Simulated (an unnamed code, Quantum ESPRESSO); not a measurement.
# MnAu (Pm-3m): electron–phonon coupling with Quantum ESPRESSO

Wanted: phonons, linewidths and couplings of MnAu (Pm-3m) from a second program.

Method: DFT PBEsol, scalar-relativistic, plane waves, PAW, in the first sound run; inputs show where later runs differ, in the unnamed code and Quantum ESPRESSO 7.5.

### Step 1. Set-up

It takes space group Pm-3m (No. 221, cubic). The conventional cell has a = 3.208 Å, b = 3.208 Å, c = 3.208 Å, α = 90.00°, β = 90.00°, γ = 90.00°. Nearest to Mn lie 8 Au at 2.78 Å. Au has 8 Mn at 2.78 Å nearest. Farther neighbours are not listed.

### Step 2. Relaxation

The structure is brought to rest under this functional.

input.yaml

```yaml
crystal:
  lattice:
    - [3.20775807, 0.0, 0.0]
    - [0.0, 3.20775807, 0.0]
    - [0.0, 0.0, 3.20775807]
  atoms:
    - { symbol: Mn, position: [0.5, 0.5, 0.5], spin: 4.28 }
    - { symbol: Au, position: [0.0, 0.0, 0.0] }
kpoints:
  mp_grid: { grid: [10, 10, 10] }
hamiltonian:
  xc: pbesol
scf:
  occupations: { method: gaussian, width: 0.1 }
output:
  forces: true
  stress: true
  eigenvalues: true
  populations: true
magnetization:
  spin_polarized: true
relax:
  adjacent_minimum: "off"
  f_tol: 0.005
  max_steps: 80
  cell: { stress_tol: 0.05 }
```

Launch:

```
dft run input.yaml --threads 4 --pin off --max-ram 8192MiB --backend cpu --events-out ev --progress --plain --runs-dir out
```

Numbers of over 12 decimals in the logs are rounded to 6 here.

The log of the run:

```text
[the first part of the log is left out]
  E_ewald      = -4836.844894
  E_core_change = 0.479129  (= ΣΔE_core)
  E_smearing   = -0.008125  (= −TS)
  E_closure    = -0.000000  (closes the sum)
  Σ components = -16875.661219   (vs F -16875.661219, Δ=0.00e0)
--- Forces (eV/Å), atoms counted from 1 ---
  atom   1  Mn    -0.00000000     0.00000000     0.00000000
  atom   2  Au     0.00000000     0.00000000    -0.00000000
  max |Σ_I F_I| component: 9.99e-30 eV/Å
--- Stress (GPa, compression-positive) ---
       -0.010699      -0.000000      -0.000000
       -0.000000      -0.010699      -0.000000
       -0.000000      -0.000000      -0.010699
  P = ⅓ Tr σ = -0.0107 GPa (-0.107 kbar)
--- Band table (eV; the first three rows and the last of 112) ---
  k-point 0 ↑: bands = ["-87.8304", "-62.6862", "-39.1966", "-39.1966", "-39.1966", "-31.5419", "-31.5419", "-31.5419", "8.6837", "11.7559", "11.7559", "13.8844", "13.8844", "13.8844", "16.0464", "16.0464", "17.0074", "17.0074", "17.0074", "24.6690", "24.6690", "24.6690", "30.5954", "32.0968"]
  k-point 1 ↑: bands = ["-87.8303", "-62.6860", "-39.2002", "-39.1962", "-39.1962", "-31.5450", "-31.5418", "-31.5418", "8.8649", "11.8213", "11.8580", "13.8566", "13.8566", "13.9303", "15.9629", "16.0788", "16.8464", "16.8464", "16.9494", "23.5836", "25.0636", "25.0636", "31.0440", "31.9507"]
  k-point 2 ↑: bands = ["-87.8301", "-62.6855", "-39.2096", "-39.1953", "-39.1953", "-31.5532", "-31.5417", "-31.5417", "9.3844", "12.0067", "12.1405", "13.7841", "13.7841", "14.0597", "15.7295", "16.1615", "16.4722", "16.4722", "16.7887", "21.5198", "26.1306", "26.1306", "31.1290", "31.5867"]
  k-point 55 ↓: bands = ["-87.7348", "-58.5856", "-39.1196", "-39.1196", "-39.1196", "-27.5500", "-27.5500", "-27.5500", "12.4505", "12.4505", "12.4505", "15.4151", "15.4151", "16.9619", "16.9619", "16.9619", "20.6002", "20.6002", "21.8105", "25.4973", "25.4973", "25.4973", "25.7591", "26.4126"]
--- Relaxed structure (4 steps of the walk, 4 accepted, 1 SCFs on fresh bases) ---
  F+E_penalty+E_count = -16875.66121890 eV   max|allowed force component| = 5.522e-30 eV/Å   (the final SCF, on the basis selected at the relaxed cell)
  cell:  # Å, volume = 31.4151 Å³
    - [3.155341, 0, 0]
    - [0, 3.155341, 0.0]
    - [0, 0.0, 3.155341]
  atoms:
    - { symbol: Mn, position: [0.5, 0.5, 0.5] }
    - { symbol: Au, position: [0, 0, 0] }
--- Löwdin populations: 2 sites ---
  site symbol       q [e]    m [muB]
     0     Mn     14.6145     4.0087
     1     Au     18.8991     0.0983
  spilling = 0.014307 (of n_electrons = 34.000000)
```

It took 9.8 s on 4 threads of Arm Neoverse V1, shared host; peak memory 0.39 GiB.

Step by step:

```
step  energy less that of the first step (eV)  largest force component (eV/Å)  pressure (GPa)  volume (Å³)
   1                                   0.0000                          0.0000           -5.41        33.01
   2                                  -0.0153                          0.0000            4.66        30.42
   3                                  -0.0284                          0.0000           -0.63        31.57
   4                                  -0.0288                          0.0000           -0.02        31.42
   5                                  -0.0283                          0.0000           -0.01        31.42
```

The log counts 1 steps on a newly chosen plane-wave basis, not all of them marked here; energy and pressure can jump at such steps.

```
conventional cell, symmetrised  before  after  change
                         a (Å)   3.208  3.155  -1.6 %
                         b (Å)   3.208  3.155  -1.6 %
                         c (Å)   3.208  3.155  -1.6 %
              volume (Å³/atom)   16.50  15.71  -4.8 %
```

The relaxed structure:

```xyz
2
Lattice="3.1553 0.0000 0.0000 0.0000 3.1553 0.0000 0.0000 0.0000 3.1553" Properties=species:S:1:pos:R:3 pbc="T T T"
Mn    1.5777    1.5777    1.5777
Au    0.0000    0.0000    0.0000
```

Numbers from this step:

```
magnetization          : 4.033 μB
absolute magnetization : 4.155 μB
site moments           : 3.815, 0.1114 μB
pressure               : -0.01070 GPa
volume per atom        : 15.71 Å³
metallic on mesh       : yes
gap on the k-mesh      : 0 eV
```

The largest force is now zero by symmetry and the largest stress component 0.011 GPa.

### Step 3. Ground state with pw.x

ph.x needs a tightly converged ground state on the same k mesh; the cell is that of the step before.

This step: DFT PBEsol, scalar-relativistic, plane waves, GBRV ultrasoft pseudopotentials (Quantum ESPRESSO 7.5).

pw.in

```
&CONTROL
  calculation = 'scf'
  prefix      = 'x'
  outdir      = './tmp'
  pseudo_dir  = './pseudo'
  tprnfor     = .true.
  tstress     = .true.
/
&SYSTEM
  ibrav                     = 1
  celldm(1)                 = 5.96273032
  nat                       = 2
  ntyp                      = 2
  ecutwfc                   = 52.0
  ecutrho                   = 416.0
  occupations               = 'smearing'
  smearing                  = 'fd'
  degauss                   = 0.00734986
  nbnd                      = 23
  nspin                     = 2
  starting_magnetization(1) = 0.28
  starting_magnetization(2) = 0.011
/
&ELECTRONS
  conv_thr    = 1.0d-11
  mixing_beta = 0.5
/
ATOMIC_SPECIES
 Mn     54.9380  Mn.upf
 Au    196.9666  Au.upf
ATOMIC_POSITIONS crystal
 Mn     0.500000000   0.500000000   0.500000000
 Au     0.000000000   0.000000000   0.000000000
K_POINTS automatic
 6 6 6 0 0 0
```

Launch:

```
OMP_NUM_THREADS=1 mpirun -n 4 pw.x -nk 4 -in pw.in > pw.x.log
```

The log of the run:

```text
Program PWSCF v.7.5

     This program is part of the open-source Quantum ESPRESSO suite
     for quantum simulation of materials; please cite
         "P. Giannozzi et al., J. Phys.:Condens. Matter 21 395502 (2009);
         "P. Giannozzi et al., J. Phys.:Condens. Matter 29 465901 (2017);
         "P. Giannozzi et al., J. Chem. Phys. 152 154105 (2020);
     in publications or presentations arising from this work. More details at

     G-vector sticks info
     --------------------
     sticks:   dense  smooth     PW     G-vecs:    dense   smooth      PW
     Sum        1185     593    185                30551    10827    1935

     Using Slab Decomposition

     bravais-lattice index     =            1
     lattice parameter (alat)  =       5.9627  a.u.
     unit-cell volume          =     211.9998 (a.u.)^3
     number of atoms/cell      =            2
     number of atomic types    =            2
     number of electrons       =        26.00
     number of Kohn-Sham states=           23
     kinetic-energy cutoff     =      52.0000  Ry
     charge density cutoff     =     416.0000  Ry
     scf convergence threshold =      1.0E-11
     mixing beta               =       0.5000
     number of iterations used =            8  plain     mixing
     Exchange-correlation= SLA  PW   PSX  PSC
                           (   1   4  10   8   0   0   0)

     celldm(1)=   5.962730  celldm(2)=   0.000000  celldm(3)=   0.000000
     celldm(4)=   0.000000  celldm(5)=   0.000000  celldm(6)=   0.000000

     crystal axes: (cart. coord. in units of alat)
               a(1) = (   1.000000   0.000000   0.000000 )
               a(2) = (   0.000000   1.000000   0.000000 )
               a(3) = (   0.000000   0.000000   1.000000 )

     reciprocal axes: (cart. coord. in units 2 pi/alat)
               b(1) = (  1.000000  0.000000  0.000000 )
               b(2) = (  0.000000  1.000000  0.000000 )
               b(3) = (  0.000000  0.000000  1.000000 )

     PseudoPot. # 1 for Mn read from file:
     ./pseudo/Mn.upf
     Pseudo is Ultrasoft + core correction, Zval = 15.0
     Using radial grid of  859 points,  6 beta functions with:
                l(1) =   0
                l(2) =   0
                l(3) =   1
                l(4) =   1
                l(5) =   2
                l(6) =   2
     Q(r) pseudized with  8 coefficients,  rinner =    0.950   0.950   0.950
                                                       0.950   0.950

     PseudoPot. # 2 for Au read from file:
     ./pseudo/Au.upf
     Pseudo is Ultrasoft + core correction, Zval = 11.0
     Using radial grid of  985 points,  7 beta functions with:
                l(1) =   0
                l(2) =   0
                l(3) =   1
                l(4) =   1
                l(5) =   2
                l(6) =   2
                l(7) =   3
     Q(r) pseudized with  6 coefficients,  rinner =    1.900   1.900   1.900
                                                       1.900   1.900   1.900
                                                       1.900

     atomic species   valence    mass     pseudopotential
     Mn               15.00    54.93800     Mn( 1.00)
     Au               11.00   196.96660     Au( 1.00)

     Starting magnetic structure
     atomic species   magnetization
     Mn              0.280
     Au              0.011

     48 Sym. Ops., with inversion, found

   Cartesian axes

     site n.     atom                  positions (alat units)
         1        Mn     tau(   1) = (   0.5000000   0.5000000   0.5000000  )
         2        Au     tau(   2) = (   0.0000000   0.0000000   0.0000000  )

     number of k points=    20  Fermi-Dirac smearing, width (Ry)=  0.0073
                       cart. coord. in units 2pi/alat
        k(    1) = (   0.0000000   0.0000000   0.0000000), wk =   0.0046296
        k(    2) = (   0.0000000   0.0000000   0.1666667), wk =   0.0277778
        k(    3) = (   0.0000000   0.0000000   0.3333333), wk =   0.0277778
        k(    4) = (   0.0000000   0.0000000  -0.5000000), wk =   0.0138889
        k(    5) = (   0.0000000   0.1666667   0.1666667), wk =   0.0555556
        k(    6) = (   0.0000000   0.1666667   0.3333333), wk =   0.1111111
        k(    7) = (   0.0000000   0.1666667  -0.5000000), wk =   0.0555556
        k(    8) = (   0.0000000   0.3333333   0.3333333), wk =   0.0555556
        k(    9) = (   0.0000000   0.3333333  -0.5000000), wk =   0.0555556
        k(   10) = (   0.0000000  -0.5000000  -0.5000000), wk =   0.0138889
        k(   11) = (   0.1666667   0.1666667   0.1666667), wk =   0.0370370
        k(   12) = (   0.1666667   0.1666667   0.3333333), wk =   0.1111111
        k(   13) = (   0.1666667   0.1666667  -0.5000000), wk =   0.0555556
        k(   14) = (   0.1666667   0.3333333   0.3333333), wk =   0.1111111
        k(   15) = (   0.1666667   0.3333333  -0.5000000), wk =   0.1111111
        k(   16) = (   0.1666667  -0.5000000  -0.5000000), wk =   0.0277778
        k(   17) = (   0.3333333   0.3333333   0.3333333), wk =   0.0370370
        k(   18) = (   0.3333333   0.3333333  -0.5000000), wk =   0.0555556
        k(   19) = (   0.3333333  -0.5000000  -0.5000000), wk =   0.0277778
        k(   20) = (  -0.5000000  -0.5000000  -0.5000000), wk =   0.0046296

     Dense  grid:    30551 G-vectors     FFT dimensions: (  40,  40,  40)

     Smooth grid:    10827 G-vectors     FFT dimensions: (  27,  27,  27)

     Check: negative core charge=   -0.000017
     Generating pointlists ...
     new r_m :   0.3572 (alat units)  2.1301 (a.u.) for type    1
     new r_m :   0.3572 (alat units)  2.1301 (a.u.) for type    2

     Initial potential from superposition of free atoms

     starting charge      25.4998, renormalised to      26.0000
     Starting wfcs are   22 randomized atomic wfcs +    1 random wfcs

     Self-consistent Calculation

     iteration #  1     ecut=    52.00 Ry     beta= 0.50
     Davidson diagonalization with overlap
     ethr =  1.00E-02,  avg # of iterations =  4.5

     total energy              =    -325.61815245 Ry
     estimated scf accuracy    <       0.60353323 Ry

     total magnetization       =     3.89 Bohr mag/cell
     absolute magnetization    =     3.92 Bohr mag/cell

     iteration #  2     ecut=    52.00 Ry     beta= 0.50
     Davidson diagonalization with overlap
     ethr =  2.32E-03,  avg # of iterations =  2.3

     total energy              =    -325.79922720 Ry
     estimated scf accuracy    <       0.10487143 Ry

     total magnetization       =     4.03 Bohr mag/cell
[...]
k = 0.0000 0.0000 0.1667 (  1342 PWs)   bands (ev):

   -65.4860 -34.3420 -34.3338 -34.3338   6.4153   9.1577   9.2551  11.0293
    11.0293  11.2260  13.0833  13.3894  13.8602  13.8602  14.1024  19.4655
    22.9433  22.9433  28.3871  28.9735  31.7440  33.0276  33.6402

          k = 0.0000 0.0000 0.3333 (  1346 PWs)   bands (ev):

   -65.4850 -34.3577 -34.3329 -34.3329   7.6671   9.5864   9.9047  10.8801
    10.8801  11.5180  12.5554  13.2268  13.2268  13.5204  13.7466  16.0791
    25.4501  25.4501  28.3262  28.3734  31.6680  32.1459  32.1459

          k = 0.0000 0.0000-0.5000 (  1342 PWs)   bands (ev):

   -65.4844 -34.3655 -34.3325 -34.3325   8.5425   9.8718  10.4127  10.8055
    10.8055  11.7053  12.2192  12.9623  12.9623  13.3880  13.5275  14.4860
    28.0361  28.0405  28.0405  29.0105  29.3746  29.5001  29.5001

          k = 0.0000 0.1667 0.1667 (  1332 PWs)   bands (ev):

   -65.4855 -34.3419 -34.3410 -34.3333   6.8810   9.3328   9.5009  10.8408
    10.8949  11.3362  13.1188  13.3331  13.4177  13.5027  14.3129  20.1700
    20.5081  23.7838  28.4731  31.1932  31.2508  32.4558  32.9660

          k = 0.0000 0.1667 0.3333 (  1350 PWs)   bands (ev):

   -65.4845 -34.3568 -34.3403 -34.3323   8.0148   9.6127  10.0346  10.6541
    10.8902  11.2332  12.8264  13.0463  13.2964  13.5173  14.1452  16.7059
    22.3227  25.9766  27.2402  29.3112  30.8539  32.3414  32.6296

          k = 0.0000 0.1667-0.5000 (  1338 PWs)   bands (ev):

   -65.4839 -34.3645 -34.3397 -34.3318   8.8069   9.5863  10.0993  10.5965
    11.0922  11.6271  12.6574  12.8101  13.5649  13.7864  13.8041  14.5745
    24.2106  25.2943  28.5651  28.6594  29.4395  30.4374  33.1446

          k = 0.0000 0.3333 0.3333 (  1336 PWs)   bands (ev):

   -65.4835 -34.3555 -34.3546 -34.3310   8.5669   9.2407  10.3462  10.6663
    10.9839  11.3918  13.0761  13.1972  13.4461  13.7802  14.4370  17.0179
    19.6367  24.2744  27.4460  28.8504  29.8141  31.7348  35.4070

          k = 0.0000 0.3333-0.5000 (  1342 PWs)   bands (ev):

[...]
20.3473  22.3238  28.5977  29.2481  29.2617  29.8901  35.6380

          k = 0.0000-0.5000-0.5000 (  1356 PWs)   bands (ev):

[...]
18.3703  21.0506  28.5627  28.5627  29.1430  30.8465  35.6479

          k = 0.1667 0.1667 0.1667 (  1346 PWs)   bands (ev):

[...]
21.1011  21.1012  30.2478  30.2478  31.9225  32.2904  32.2905

          k = 0.1667 0.1667 0.3333 (  1335 PWs)   bands (ev):

[...]
22.3453  23.1819  27.8063  27.9477  31.7526  32.3853  32.5656

          k = 0.1667 0.1667-0.5000 (  1326 PWs)   bands (ev):

[...]
23.8593  25.4081  25.4294  25.7133  31.5983  32.9936  33.1674

          k = 0.1667 0.3333 0.3333 (  1333 PWs)   bands (ev):

[...]
19.7549  23.9043  24.6285  28.4797  28.7392  31.4609  35.3989

          k = 0.1667 0.3333-0.5000 (  1342 PWs)   bands (ev):

[...]
20.6273  22.3903  25.9700  25.9983  29.4324  30.2551  35.6468

          k = 0.1667-0.5000-0.5000 (  1344 PWs)   bands (ev):

[...]
18.3560  21.0083  27.1150  27.4814  27.4814  27.8858  35.6492

          k = 0.3333 0.3333 0.3333 (  1349 PWs)   bands (ev):

[...]
k = 0.3333 0.3333-0.5000 (  1358 PWs)   bands (ev):

[...]
k = 0.3333-0.5000-0.5000 (  1352 PWs)   bands (ev):

[...]
k =-0.5000-0.5000-0.5000 (  1376 PWs)   bands (ev):

[...]
------ SPIN DOWN ----------

          k = 0.0000 0.0000 0.0000 (  1357 PWs)   bands (ev):

[...]
k = 0.0000 0.0000 0.1667 (  1342 PWs)   bands (ev):

[...]
k = 0.0000 0.0000 0.3333 (  1346 PWs)   bands (ev):

[...]
k = 0.0000 0.0000-0.5000 (  1342 PWs)   bands (ev):

[...]
k = 0.0000 0.1667 0.1667 (  1332 PWs)   bands (ev):

[...]
k = 0.0000 0.1667 0.3333 (  1350 PWs)   bands (ev):

[...]
k = 0.0000 0.1667-0.5000 (  1338 PWs)   bands (ev):

[...]
k = 0.0000 0.3333 0.3333 (  1336 PWs)   bands (ev):

[...]
k = 0.0000 0.3333-0.5000 (  1342 PWs)   bands (ev):

[...]
k = 0.0000-0.5000-0.5000 (  1356 PWs)   bands (ev):

[...]
k = 0.1667 0.1667 0.1667 (  1346 PWs)   bands (ev):

[...]
k = 0.1667 0.1667 0.3333 (  1335 PWs)   bands (ev):

[...]
k = 0.1667 0.1667-0.5000 (  1326 PWs)   bands (ev):

[...]
24.6444  26.4106  26.4342  26.7183  32.4424  33.3506  34.0776

          k = 0.1667 0.3333 0.3333 (  1333 PWs)   bands (ev):

[...]
21.0969  24.8154  25.6497  29.0680  29.6552  32.0055  35.7242

          k = 0.1667 0.3333-0.5000 (  1342 PWs)   bands (ev):

[...]
21.7225  23.6578  26.5450  27.0111  30.3276  30.5506  35.7566

          k = 0.1667-0.5000-0.5000 (  1344 PWs)   bands (ev):

[...]
20.2281  22.3833  28.0400  28.0400  28.0721  28.4247  35.7589

          k = 0.3333 0.3333 0.3333 (  1349 PWs)   bands (ev):

   -61.2659 -30.2373 -30.2373 -30.2370   9.6325  10.0701  10.0701  11.3502
    11.3502  11.7588  15.4659  15.4659  17.3042  17.3042  18.2590  21.0533
    21.6277  21.6277  25.4647  26.7008  26.7008  30.5598  35.7557

          k = 0.3333 0.3333-0.5000 (  1358 PWs)   bands (ev):

   -61.2653 -30.2464 -30.2368 -30.2361   9.5448   9.8764  10.0623  11.3811
    11.5258  13.5164  14.2608  15.3304  17.3129  17.6560  19.2382  19.6044
    21.6209  23.6821  23.8019  24.4702  27.9729  28.0573  35.7564

          k = 0.3333-0.5000-0.5000 (  1352 PWs)   bands (ev):

   -61.2647 -30.2457 -30.2457 -30.2358   9.4654   9.8552   9.8552  11.4289
    12.5684  14.2472  14.3388  14.3388  17.5218  17.8378  19.6454  20.5748
    20.5748  22.4131  24.2731  25.4709  25.8739  25.8739  35.7602

          k =-0.5000-0.5000-0.5000 (  1376 PWs)   bands (ev):

   -61.2641 -30.2452 -30.2452 -30.2452   9.6482   9.6482   9.6482  12.5813
    12.5813  14.2050  14.2050  14.2050  17.8484  17.8484  19.0358  22.7462
    22.7462  22.7462  22.9989  23.6132  23.6132  23.6132  35.7580

     the Fermi energy is    15.6383 ev

!    total energy              =    -325.82060601 Ry
     estimated scf accuracy    <          5.4E-12 Ry
     smearing contrib. (-TS)   =      -0.00395192 Ry
     internal energy E=F+TS    =    -325.81665409 Ry

     The total energy is F=E-TS. E is the sum of the following terms:
     one-electron contribution =     -97.82246502 Ry
     hartree contribution      =      69.40045557 Ry
     xc contribution           =     -88.37231240 Ry
     ewald contribution        =    -209.02233224 Ry

     total magnetization       =     3.95 Bohr mag/cell
     absolute magnetization    =     4.08 Bohr mag/cell

     convergence has been achieved in  12 iterations

     negative rho (up, down):  0.000E+00 1.216E-04

     Forces acting on atoms (cartesian axes, Ry/au):

     atom    1 type  1   force =     0.00000000    0.00000000    0.00000000
     atom    2 type  2   force =     0.00000000    0.00000000    0.00000000

     Total force =     0.000000     Total SCF correction =     0.000000

     Computing stress (Cartesian axis) and pressure

     negative rho (up, down):  0.000E+00 1.216E-04
          total   stress  (Ry/bohr**3)                   (kbar)     P=       -8.01
  -0.00005446   0.00000000   0.00000000           -8.01        0.00        0.00
   0.00000000  -0.00005446   0.00000000            0.00       -8.01        0.00
   0.00000000   0.00000000  -0.00005446            0.00        0.00       -8.01

     Writing all to output data dir ./tmp/x.save/ :
     XML data file, charge density, pseudopotentials, collected wavefunctions

   JOB DONE.
```

This step gave:

| Quantity | Value |
| --- | --- |
| pressure | -0.8010 GPa |
| magnetization | 3.95 μB |

With these potentials, mesh and smearing the cell is at -0.80 GPa.

[end of part 1 of 6]

[Logs are printed without paths, hosts, clocks, repeated set-up lines and the standing remarks that a program may print on its own settings, such as how far it seeks lower states.]

[Hosts, paths, dates, database ids (printed as entryN), source tags and the programs' standing remarks are cut or masked in the printed files.]
